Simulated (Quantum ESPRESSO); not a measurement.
# MnSb: magnetism against volume

Aim: follow moments and order energies of MnSb with volume.

Method: PBE; plane waves with GBRV 1.5 PBE potentials, no spin-orbit coupling, in Quantum ESPRESSO 7.5.

This is a report of a sequence of runs, with most program output left out.

**1. The starting structure**

It takes space group P6_3/mmc (No. 194, hexagonal). The conventional cell has a = 4.128 Å, b = 4.128 Å, c = 5.789 Å, α = 90.00°, β = 90.00°, γ = 120.00°. Mn has 6 Sb at 2.79 Å and 2 Mn at 2.89 Å nearest. Nearest to Sb lie 6 Mn at 2.79 Å. Farther neighbours are not listed.

The lattice constants were typed from memory of published values and not checked against a source.

**2. Volume 0.88, ferro ++**

All lengths scale alike; the factor is that of the volume. Atoms keep their fractional places. Seeded atoms are those given a starting moment.

pw.in

```
&CONTROL
  calculation = 'scf'
  prefix = 'pwscf'
  outdir = './tmp'
  pseudo_dir = './pseudo'
  disk_io = 'nowf'
  tprnfor = .true.
  tstress = .true.
/
&SYSTEM
  ibrav = 0
  celldm(1) = 8
  nat = 4
  ntyp = 2
  ecutwfc = 40
  ecutrho = 280
  nbnd = 43
  occupations = 'smearing'
  smearing = 'fd'
  degauss = 0.00367493
  nspin = 2
  starting_magnetization(1) = 0.2333
  starting_magnetization(2) = 0
/
&ELECTRONS
  conv_thr = 8d-09
  electron_maxstep = 150
  mixing_beta = 0.3
/
ATOMIC_SPECIES
Mn     54.9380 mn_pbe_v1.5.uspp.F.UPF
Sb    121.7600 sb_pbe_v1.4.uspp.F.UPF
CELL_PARAMETERS alat
   0.9344214358834    0.0000000000000    0.0000000000000
  -0.4672107179429    0.8092327314616    0.0000000000000
   0.0000000000000    0.0000000000000    1.3104083557008
ATOMIC_POSITIONS crystal
Mn      0.0000000000    0.0000000000    0.0000000000
Mn      0.0000000000    0.0000000000    0.5000000000
Sb      0.3333333300    0.6666666700    0.2500000000
Sb      0.6666666700    0.3333333300    0.7500000000
K_POINTS automatic
8 8 8 0 0 0
```

The run is started by

```sh
$ OMP_NUM_THREADS=1 mpirun -n 4 pw.x -nk 4 -in pw.in > pw.out
```

Wall time 59 s (4 MPI ranks of Intel Xeon at 2.70GHz, shared host); peak memory 0.58 GiB; 3.9 min of CPU time.

Spin moment in the atom's sphere by atom:

```tsv
atom	spin moment in the atom's sphere (μB)
Mn1	2.95
Mn2	2.95
Sb3	-0.10
Sb4	-0.10
```

Numbers from this step:

- smearing term TS: 0.02094 eV
- pressure: 5.682 GPa
- magnetization: 5.819 μB
- absolute magnetization: 6.563 μB
- final state: ferromagnetic

**3. Volume 0.88, antiferro +-**

pw.in: that of step 2 with these lines changed.

```diff
@@ -13,6 +13,6 @@
   nat = 4
-  ntyp = 2
+  ntyp = 3
   ecutwfc = 40
   ecutrho = 280
-  nbnd = 43
+  nbnd = 39
   occupations = 'smearing'
@@ -22,3 +22,4 @@
   starting_magnetization(1) = 0.2333
-  starting_magnetization(2) = 0
+  starting_magnetization(2) = -0.2333
+  starting_magnetization(3) = 0
 /
@@ -30,3 +31,4 @@
 ATOMIC_SPECIES
-Mn     54.9380 mn_pbe_v1.5.uspp.F.UPF
+Mn1    54.9380 mn_pbe_v1.5.uspp.F.UPF
+Mn2    54.9380 mn_pbe_v1.5.uspp.F.UPF
 Sb    121.7600 sb_pbe_v1.4.uspp.F.UPF
@@ -37,4 +39,4 @@
 ATOMIC_POSITIONS crystal
-Mn      0.0000000000    0.0000000000    0.0000000000
-Mn      0.0000000000    0.0000000000    0.5000000000
+Mn1     0.0000000000    0.0000000000    0.0000000000
+Mn2     0.0000000000    0.0000000000    0.5000000000
 Sb      0.3333333300    0.6666666700    0.2500000000
```

It took 82 s on 4 MPI ranks; peak memory 0.61 GiB; 5.4 min of CPU time.

Spin moment in the atom's sphere by atom:

```tsv
atom	spin moment in the atom's sphere (μB)
Mn1	2.86
Mn2	-2.86
Sb3	0.00
Sb4	0.00
```

Numbers from this step:

```yaml
smearing_term_ts: 0.03784 eV
pressure: 5.431 GPa
magnetization: 0 μB
absolute_magnetization: 6.265 μB
final_state: antiferromagnetic
```

**4. Volume 0.88, no spin polarisation**

pw.in: that of step 3 with these lines changed.

```diff
@@ -13,3 +13,3 @@
   nat = 4
-  ntyp = 3
+  ntyp = 2
   ecutwfc = 40
@@ -20,6 +20,2 @@
   degauss = 0.00367493
-  nspin = 2
-  starting_magnetization(1) = 0.2333
-  starting_magnetization(2) = -0.2333
-  starting_magnetization(3) = 0
 /
@@ -31,4 +27,3 @@
 ATOMIC_SPECIES
-Mn1    54.9380 mn_pbe_v1.5.uspp.F.UPF
-Mn2    54.9380 mn_pbe_v1.5.uspp.F.UPF
+Mn     54.9380 mn_pbe_v1.5.uspp.F.UPF
 Sb    121.7600 sb_pbe_v1.4.uspp.F.UPF
@@ -39,4 +34,4 @@
 ATOMIC_POSITIONS crystal
-Mn1     0.0000000000    0.0000000000    0.0000000000
-Mn2     0.0000000000    0.0000000000    0.5000000000
+Mn      0.0000000000    0.0000000000    0.0000000000
+Mn      0.0000000000    0.0000000000    0.5000000000
 Sb      0.3333333300    0.6666666700    0.2500000000
```

Run time: 28 s. Hardware: 4 MPI ranks; peak memory 0.46 GiB; 1.8 min of CPU time.

Read from the output:

```
smearing term TS : 0.07654 eV
pressure         : -6.616 GPa
final state      : non-magnetic (no spin polarisation)
```

**5. Volume 1.12, ferro ++**

pw.in: that of step 4 with these lines changed.

```diff
@@ -16,3 +16,3 @@
   ecutrho = 280
-  nbnd = 39
+  nbnd = 43
   occupations = 'smearing'
@@ -20,2 +20,5 @@
   degauss = 0.00367493
+  nspin = 2
+  starting_magnetization(1) = 0.2333
+  starting_magnetization(2) = 0
 /
@@ -30,5 +33,5 @@
 CELL_PARAMETERS alat
-   0.9344214358834    0.0000000000000    0.0000000000000
-  -0.4672107179429    0.8092327314616    0.0000000000000
-   0.0000000000000    0.0000000000000    1.3104083557008
+   1.0126388292437    0.0000000000000    0.0000000000000
+  -0.5063194146207    0.8769709836533    0.0000000000000
+   0.0000000000000    0.0000000000000    1.4200983969201
 ATOMIC_POSITIONS crystal
```

Wall time 69 s (4 MPI ranks); peak memory 0.65 GiB; 4.6 min of CPU time.

Numbers from this step:

| Property | Result |
| --- | --- |
| smearing term TS | 0.01778 eV |
| pressure | -6.757 GPa |
| magnetization | 7.297 μB |
| absolute magnetization | 8.318 μB |
| final state | ferromagnetic |
| largest moment | 3.771 μB |

**6. All points**

The runs not shown differ from these in the moved quantity alone.

States, by row:

```tsv
volume	ferro ++	antiferro +-	no spin polarisation
0.88	ferromagnetic	antiferromagnetic	non-magnetic
0.91	ferromagnetic	antiferromagnetic	non-magnetic
0.94	ferromagnetic	antiferromagnetic	non-magnetic
0.97	ferromagnetic	antiferromagnetic	non-magnetic
1	ferromagnetic	antiferromagnetic	non-magnetic
1.03	ferromagnetic	antiferromagnetic	non-magnetic
1.06	ferromagnetic	antiferromagnetic	non-magnetic
1.09	ferromagnetic	antiferromagnetic	non-magnetic
1.12	ferromagnetic	antiferromagnetic	non-magnetic
```

Largest site moment against volume:

```tsv
volume (factor)	ferro ++ (μB)	antiferro +- (μB)
0.8800	2.95	2.86
0.9100	3.09	3.02
0.9400	3.24	3.15
0.9700	3.34	3.27
1.0000	3.44	3.38
1.0300	3.52	3.48
1.0600	3.61	3.57
1.0900	3.70	3.65
1.1200	3.77	3.72
```

Energy less that of the parallel start against volume; values in meV a seeded atom:

```tsv
volume (factor)	antiferro +-	no spin polarisation
0.8800	101	595
0.9100	102	694
0.9400	105	798
0.9700	109	904
1.0000	113	1010
1.0300	116	1114
1.0600	118	1217
1.0900	122	1319
1.1200	125	1419
```

Energy over the lowest against volume; values in meV an atom:

```tsv
volume (factor)	ferro ++	antiferro +-	no spin polarisation
0.8800	27.0	77.4	324
0.9100	9.71	60.8	357
0.9400	1.10	53.7	400
0.9700	0	54.7	452
1.0000	6.24	62.6	511
1.0300	18.7	76.5	576
1.0600	36.3	95.4	645
1.0900	57.9	119	717
1.1200	83.0	145	793
```

**7. Outcome**

```yaml
moment_parallel_start: 2.95 to 3.77 μB
states_met_from_these_starts: antiferromagnetic and ferromagnetic
```

The moment of the parallel start goes from 2.95 μB at 0.88 to 3.77 μB at 1.12. The net moment of the cell goes from 5.82 to 7.30 μB. The radius of the spheres follows the nearest distance, so part of the change of the site moments is the spheres'. The largest moment of the start antiferro +- lies between 2.86 and 3.72 μB. The start antiferro +- lies over the parallel one at every finished point, by 101 to 125 meV a seeded atom.

[Logs and program files are shortened in this print: banners, set-up blocks, solver, clock and traceback lines can be left out without a mark of their own.]

[Logs are printed without paths, hosts, clocks, repeated set-up lines and the standing remarks that a program may print on its own settings, such as how far it seeks lower states.]

[Hosts, paths, dates, database ids (printed as entryN), source tags and the programs' standing remarks are cut or masked in the printed files.]

[Where a cell is said to come from a database of computed structures, the database is the Materials Project.]
